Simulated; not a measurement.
**SrO (model cell, started as zinc blende): from the cell to its phonons**

It takes space group F-43m (No. 216, cubic). The conventional cell has a = 5.539 Å, b = 5.539 Å, c = 5.539 Å, α = 90.00°, β = 90.00°, γ = 90.00°. Nearest to Sr lie 4 O at 2.40 Å. Nearest to O lie 4 Sr at 2.40 Å. Farther neighbours and most contacts between anions are not listed.

```
method                                                  : DFT PBEsol, scalar-relativistic, plane waves, PAW; PAW set soft_1
program                                                 : unnamed code
settings of one run                                     : cutoff 420 eV, 8×8×8 k-mesh, 4×4×4 q-mesh, fixed occupations, PAW set soft 1
cost                                                    : 2 runs, 53 s in all on 4 threads of AMD EPYC 9R14 (Zen 4), shared host (the runs of this entry)
notes                                                   : The structure was built from a prototype and need not be the compound’s stable phase. The program’s warnings: phonon interpolation lacks quadrupole term. The program warns that the interpolation holds no quadrupole term, so branches close to Γ can be off in this crystal. The PAW files were made for PBE and serve the other functionals too. The starting cell was built on a prototype and not taken from a measurement, so the phase need not exist. With the macroscopic field of the longitudinal modes the top of the zone-centre spectrum lies at 468 cm⁻¹, against 326 cm⁻¹ without it. [rest of the remark cut]
space group (within 0.01 Å)                             : F-43m
volume per atom                                         : 21.2 Å³
gap on the k-mesh                                       : 2.45 eV
highest optical mode at the zone centre (no LO-TO term) : 326 cm⁻¹
top of the zone-centre spectrum with the field          : 468 cm⁻¹
lowest optical zone-centre mode                         : 326 cm⁻¹
mean high-frequency dielectric constant                 : 3.43
mean static dielectric constant                         : 7.08
largest Born charge (third of the trace)                : 2.13 e
lowest mode on the q mesh (acoustic modes at Γ apart)   : 42.4 cm⁻¹
highest frequency on the path or at a solved wavevector : 468 cm⁻¹
zero-point energy per atom                              : 43.5 meV
heat capacity at 300 K                                  : 22 J/(mol atoms K)
vibrational entropy at 300 K                            : 28.4 J/(mol atoms K)
Debye temperature (second moment)                       : 492 K
imaginary modes on the 4×4×4 q mesh                     : none
```

The structure is a minimum as far as tested: no mode is imaginary at the 8 irreducible wavevectors of the 4×4×4 mesh, and the softest away from the acoustic zeros lies at 42 cm⁻¹. Without the field, the optical modes at Γ form one degenerate level at 326 cm⁻¹.

[Logs are printed without paths, hosts, clocks, repeated set-up lines and the standing remarks that a program may print on its own settings, such as how far it seeks lower states.]

[Hosts, paths, dates, database ids (printed as entryN), source tags and the programs' standing remarks are cut or masked in the printed files.]
